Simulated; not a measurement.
**LiMgF3 (built on the sites of a database entry of BaLiF3): phonon inputs changed**

Aim: a phonon run on LiMgF3 (built on the sites of a database entry of BaLiF3) at the usual settings, then tests of other inputs against it.

Main program and level: unnamed code; DFT PBEsol, scalar-relativistic, plane waves, PAW.

This is a report of a sequence of runs, with most program output left out.

The structure was built from a prototype and need not be the compound's stable phase.

## Step 1: The structure

The structure is cubic, space group Pm-3m (No. 221). Conventional cell: a = 3.581 Å, b = 3.581 Å, c = 3.581 Å, α = 90.00°, β = 90.00°, γ = 90.00°. Nearest to Mg lie 12 F at 2.53 Å. Li has 6 F at 1.79 Å nearest. F has 2 Li at 1.79 Å and 4 Mg at 2.53 Å nearest. Farther neighbours and most contacts between anions are not listed.

## Step 2: Linear response at the zone centre

The cell comes from relaxations at this level that are not shown. The zone centre comes first: it holds the modes that light can see, as far as symmetry allows. The response to a homogeneous field gives the Born charges and the dielectric tensor, and its change with displacement the Raman tensors.

File input.yaml:

```yaml
crystal:
  lattice:
    - [3.5809645263, 0.0, 0.0]
    - [0.0, 3.5809645263, 0.0]
    - [0.0, 0.0, 3.5809645263]
  atoms:
    - { symbol: Mg, position: [0.0, 0.0, 0.0] }
    - { symbol: Li, position: [0.5, 0.5, 0.5] }
    - { symbol: F, position: [0.0, 0.5, 0.5] }
    - { symbol: F, position: [0.5, 0.5, 0.0] }
    - { symbol: F, position: [0.5, 0.0, 0.5] }
kpoints:
  mp_grid: { grid: [8, 8, 8] }
hamiltonian:
  xc: pbesol
scf:
  occupations: { method: fixed }
output:
  eigenvalues: true
phonons:
  method: dfpt
  dielectric: true
  rigid_motions: translations
  raman: true
```

Run with:

```bash
$ dft run input.yaml --threads 4 --pin off --max-ram 7168MiB --backend cpu --events-out ev --progress --plain --runs-dir out
```

Wall time 2.4 min (4 threads of Arm Neoverse N1, shared host); peak memory 1.1 GiB; 9.2 min of CPU time.

Numbers from this step:

| Quantity | Value |
| --- | --- |
| gap on the k-mesh | 3.739 eV |
| volume per atom | 9.184 Å³ |
| sum-rule residual before enforcement | 0.001080 eV/Å² |
| miss of the charge sum rule | 2.55e-6 e |
| point group | m-3m |
| highest optical mode at the zone centre (no LO-TO term) | 682.8 cm⁻¹ |
| lowest optical zone-centre mode | -227.6 cm⁻¹ |
| mean high-frequency dielectric constant | 2.432 |
| largest Born charge (third of the trace) | 2.421 e |
| top of the zone-centre spectrum with the field | 749.1 cm⁻¹ |

Without the LO-TO term. Patterns of degenerate modes are one choice out of their space. Modes at Γ, with each element's share of the kinetic energy (negative means imaginary):

| mode | frequency (cm⁻¹) | symmetry | Mg % | Li % | F % |
| --- | --- | --- | --- | --- | --- |
| 1 | -227.6 | T1u | 69 | 0 | 31 |
| 2 | -227.6 | T1u | 69 | 0 | 31 |
| 3 | -227.6 | T1u | 69 | 0 | 31 |
| 4 | -102.0 | T2u | 0 | 0 | 100 |
| 5 | -102.0 | T2u | 0 | 0 | 100 |
| 6 | -102.0 | T2u | 0 | 0 | 100 |
| 7 | 0.0 | acoustic | 28 | 8 | 65 |
| 8 | 0.0 | acoustic | 28 | 8 | 65 |
| 9 | 0.0 | acoustic | 28 | 8 | 65 |
| 10 | 387.5 | T1u | 4 | 27 | 69 |
| 11 | 387.5 | T1u | 4 | 27 | 69 |
| 12 | 387.5 | T1u | 4 | 27 | 69 |
| 13 | 682.8 | T1u | 0 | 65 | 35 |
| 14 | 682.8 | T1u | 0 | 65 | 35 |
| 15 | 682.8 | T1u | 0 | 65 | 35 |

Displacements in mode 3 (-227.6 cm⁻¹), the largest set to 1:
```
Mg1 -0.06  1.00 -0.49
Li2  0.00 -0.08  0.04
F3   0.01 -0.52  0.25
F4   0.03 -0.52  0.10
F5   0.03 -0.21  0.25
```

Displacements in mode 12 (387.5 cm⁻¹), the largest set to 1:
```
Mg1  0.00  0.05 -0.20
Li2  0.00 -0.24  1.00
F3   0.00  0.10 -0.43
F4   0.00  0.10  0.75
F5   0.00 -0.18 -0.43
```

Before it was imposed, the acoustic sum rule was missed by 0.0011 eV/Å² and the charge sum rule by 2.6e-6 e. Small misses are needed for a sound result but don't prove that mesh and cutoff are converged. The lowest optical mode is imaginary, 227.6i cm⁻¹, so the energy falls along it.

## Step 3: The dispersion

Stability and thermal properties need the whole zone. Linear response on a 4×4×4 q mesh gives force constants as far as a supercell of that size would, and the tensors from the zone-centre run are typed in so that the long-range dipole term is interpolated apart.

input.yaml, the sections that differ from step 2:

```yaml
phonons:
  method: dfpt
  qmesh: [4, 4, 4]
  temperatures: { t_max: 1000, t_step: 50 }
  qpath:
    path:
      - [[0.0, 0.0, 0.0], [0.0, 0.5, 0.0], [0.5, 0.5, 0.0], [0.0, 0.0, 0.0], [0.5, 0.5, 0.5], [0.0, 0.5, 0.0]]
      - [[0.5, 0.5, 0.5], [0.5, 0.5, 0.0]]
    npoints: 10
  non_analytic_term:
    high_frequency_dielectric_tensor: [[2.4317, 0.0, 0.0], [0.0, 2.4317, 0.0], [0.0, 0.0, 2.4317]]
    born_effective_charges:
      - { species: Mg, tensor: [[2.4213, 0.0, 0.0], [0.0, 2.4213, 0.0], [0.0, 0.0, 2.4213]] }
      - { species: Li, tensor: [[0.9382, 0.0, 0.0], [0.0, 0.9382, 0.0], [0.0, 0.0, 0.9382]] }
      - { species: F, tensor: [[-1.0574, 0.0, 0.0], [0.0, -1.151, 0.0], [0.0, 0.0, -1.151]] }
      - { species: F, tensor: [[-1.151, 0.0, 0.0], [0.0, -1.151, 0.0], [0.0, 0.0, -1.0574]] }
      - { species: F, tensor: [[-1.151, 0.0, 0.0], [0.0, -1.0574, 0.0], [0.0, 0.0, -1.151]] }
    source: "zone-centre run at this cell"
# crystal, kpoints, hamiltonian, scf, output: as in step 2
```

The job ended after 13 min (4 threads; peak memory 1.4 GiB).

This step gave:

| Item | Value |
| --- | --- |
| sum-rule residual before enforcement | 0.001038 eV/Å² |
| lowest frequency on the path | -286.5 cm⁻¹ |
| highest frequency on the path or at a solved wavevector | 749.1 cm⁻¹ |
| lowest mode on the q mesh (acoustic modes at Γ apart) | -286.5 cm⁻¹ |

Frequencies (cm⁻¹) solved at each irreducible wavevector; negative means imaginary. Frequencies by wavevector, by row:

| q in reciprocal lattice units | star | mode 1 | mode 2 | mode 3 | mode 4 | mode 13 | mode 14 | mode 15 |
| --- | --- | --- | --- | --- | --- | --- | --- | --- |
| 0 0 0 | 1 | -227.6 | -227.6 | -227.6 | -102 | 682.8 | 682.8 | 682.8 |
| 0 0 0.25 | 6 | -218.9 | -218.9 | -99.2 | -99.2 | 682 | 682 | 713.4 |
| 0 0 -0.5 | 3 | -207.6 | -207.6 | -117.1 | -117.1 | 650.2 | 681.1 | 681.1 |
| 0 0.25 0.25 | 12 | -227 | -207.8 | -178.3 | -106.8 | 655.1 | 681.2 | 716.3 |
| 0 0.25 -0.5 | 12 | -239.6 | -192.5 | -185.6 | -149.4 | 649.2 | 680 | 680.4 |
| 0 -0.5 -0.5 | 3 | -284.9 | -198.5 | -198.5 | -170.2 | 648.5 | 648.5 | 679.7 |
| 0.25 0.25 0.25 | 8 | -220.2 | -220.2 | -211 | -149.1 | 653.2 | 653.2 | 717.3 |
| 0.25 0.25 -0.5 | 12 | -241.2 | -232.8 | -195.2 | -193.7 | 643.6 | 651.4 | 690.1 |
| 0.25 -0.5 -0.5 | 6 | -285.7 | -234.7 | -234.7 | -177.2 | 638.4 | 638.4 | 668.3 |
| -0.5 -0.5 -0.5 | 1 | -286.5 | -286.5 | -286.5 | -184.9 | 629.1 | 629.1 | 629.1 |

Symmetry leaves 10 wavevectors to solve. The lowest mode among them, the acoustic zeros apart, lies at q = (-0.5, -0.5, -0.5) and is imaginary, 286.5i cm⁻¹, so the energy falls along it.

## Step 4: Test: Anderson mixing at beta 1.5

The change under test: Anderson mixing at beta 1.5. Strong mixing can keep the SCF from settling. Against the base run the input also has no typed dielectric and Born tensors, no q mesh and a cap on SCF iterations.

input.yaml, the sections that differ from step 3:

```yaml
scf:
  occupations: { method: fixed }
  max_iter: 80
  mixing: { algorithm: anderson, beta: 1.5, ndim: 1, preconditioner: none }
phonons:
  method: dfpt
# crystal, kpoints, hamiltonian, output: as in step 3
```

Run time: 0.02 s. Hardware: 4 threads; peak memory 0.23 GiB.

The input was rejected at the start.

The program's message: “Error: invalid value for `scf.mixing.beta`: must be finite and in (0, 1]; got 1.5”

The fault put into the input: mixing far too strong.

## Step 5: Test: Fermi-Dirac smearing 0.25 eV

The change under test: Fermi-Dirac smearing 0.25 eV. Smearing changes how the states near the Fermi level or the gap screen a displacement. Against the base run the input also has a 2×2×2 q mesh and no typed dielectric and Born tensors.

input.yaml, the sections that differ from step 4:

```yaml
scf:
  occupations: { method: fermi_dirac, width: 0.25 }
phonons:
  method: dfpt
  qmesh: [2, 2, 2]
  temperatures: { t_max: 1000, t_step: 50 }
  qpath:
    path:
      - [[0.0, 0.0, 0.0], [0.0, 0.5, 0.0], [0.5, 0.5, 0.0], [0.0, 0.0, 0.0], [0.5, 0.5, 0.5], [0.0, 0.5, 0.0]]
      - [[0.5, 0.5, 0.5], [0.5, 0.5, 0.0]]
    npoints: 10
# crystal, kpoints, hamiltonian, output: as in step 4
```

Wall time 2.2 min (4 threads); peak memory 0.63 GiB.

Numbers from this step:

```yaml
sum_rule_residual_before_enforcement: 0.001040 eV/Å²
miss_of_the_charge_sum_rule: 2.68e-6 e
```

Frequencies (cm⁻¹) solved at each irreducible wavevector; negative means imaginary. Frequencies by wavevector, by row:

| q in reciprocal lattice units | star | mode 1 | mode 2 | mode 3 | mode 4 | mode 13 | mode 14 | mode 15 |
| --- | --- | --- | --- | --- | --- | --- | --- | --- |
| 0 0 0 | 1 | -227.6 | -227.6 | -227.6 | -101.9 | 682.8 | 682.8 | 682.8 |
| 0 0 -0.5 | 3 | -207.6 | -207.6 | -117.1 | -117.1 | 650.2 | 681.1 | 681.1 |
| 0 -0.5 -0.5 | 3 | -284.9 | -198.5 | -198.5 | -170.2 | 648.4 | 648.4 | 679.7 |
| -0.5 -0.5 -0.5 | 1 | -286.5 | -286.5 | -286.5 | -184.9 | 629.1 | 629.1 | 629.1 |

Without the LO-TO term. Patterns of degenerate modes are one choice out of their space. The modes at Γ (shares of kinetic energy by element, %) (negative means imaginary):

| mode | frequency (cm⁻¹) | symmetry | Mg % | Li % | F % |
| --- | --- | --- | --- | --- | --- |
| 1 | -227.6 | T1u | 69 | 0 | 31 |
| 2 | -227.6 | T1u | 69 | 0 | 31 |
| 3 | -227.6 | T1u | 69 | 0 | 31 |
| 4 | -101.9 | T2u | 0 | 0 | 100 |
| 5 | -101.9 | T2u | 0 | 0 | 100 |
| 6 | -101.9 | T2u | 0 | 0 | 100 |
| 7 | 0.0 | acoustic | 28 | 8 | 65 |
| 8 | 0.0 | acoustic | 28 | 8 | 65 |
| 9 | 0.0 | acoustic | 28 | 8 | 65 |
| 10 | 387.5 | T1u | 4 | 27 | 69 |
| 11 | 387.5 | T1u | 4 | 27 | 69 |
| 12 | 387.5 | T1u | 4 | 27 | 69 |
| 13 | 682.8 | T1u | 0 | 65 | 35 |
| 14 | 682.8 | T1u | 0 | 65 | 35 |
| 15 | 682.8 | T1u | 0 | 65 | 35 |

With Fermi-Dirac smearing 0.25 eV the modes at Γ move by less than 0.1 cm⁻¹. The gap is many times the width, so the smearing changes the occupations by next to nothing.

## Step 6: Test: a typed displacement of 0.01 Å

The change under test: a typed displacement of 0.01 Å. A short step drowns in force noise and a long one picks up anharmonic terms. Against the base run the input also has finite displacements, to which this key belongs, in place of linear response, in the unit cell and no typed dielectric and Born tensors.

input.yaml, the sections that differ from step 5:

```yaml
scf:
  occupations: { method: fixed }
phonons:
  method: fd
  supercell: [1, 1, 1]
  amplitude: 0.01
# crystal, kpoints, hamiltonian, output: as in step 5
```

The job ended after 12 s (4 threads; peak memory 0.46 GiB).

Numbers from this step:

- sum-rule residual before enforcement: 9.26e-4 eV/Å²

Without the LO-TO term. Patterns of degenerate modes are one choice out of their space. The modes at Γ (shares of kinetic energy by element, %) (negative means imaginary):

(Unchanged from step 2.)

With finite displacements and a typed displacement of 0.01 Å in place of linear response, the modes at Γ move by less than 0.1 cm⁻¹.

## Step 7: Outcome

| Item | Value |
| --- | --- |
| highest optical mode at the zone centre (no LO-TO term), base | 683 cm⁻¹ |
| lowest optical zone-centre mode, base | -228 cm⁻¹ |
| highest optical mode at the zone centre (no LO-TO term), Fermi-Dirac smearing 0.25 eV | 683 cm⁻¹ |
| lowest optical zone-centre mode, Fermi-Dirac smearing 0.25 eV | -228 cm⁻¹ |
| highest optical mode at the zone centre (no LO-TO term), a typed displacement of 0.01 Å | 683 cm⁻¹ |
| lowest optical zone-centre mode, a typed displacement of 0.01 Å | -228 cm⁻¹ |

With Anderson mixing at beta 1.5 the run was refused at the start: mixing far too strong. With Fermi-Dirac smearing 0.25 eV the modes at Γ move by less than 0.1 cm⁻¹. The gap is many times the width, so the smearing changes the occupations by next to nothing. With finite displacements and a typed displacement of 0.01 Å in place of linear response, the modes at Γ move by less than 0.1 cm⁻¹. The base run itself has imaginary modes: it ran to its end, but the structure is not a minimum. The starting cell was built on a prototype and not taken from a measurement, so the phase need not exist. These are harmonic frequencies at zero temperature: anharmonic shifts, linewidths and thermal expansion are left out.

[Logs are printed without paths, hosts, clocks, repeated set-up lines and the standing remarks that a program may print on its own settings, such as how far it seeks lower states.]

[Hosts, paths, dates, database ids (printed as entryN), source tags and the programs' standing remarks are cut or masked in the printed files.]
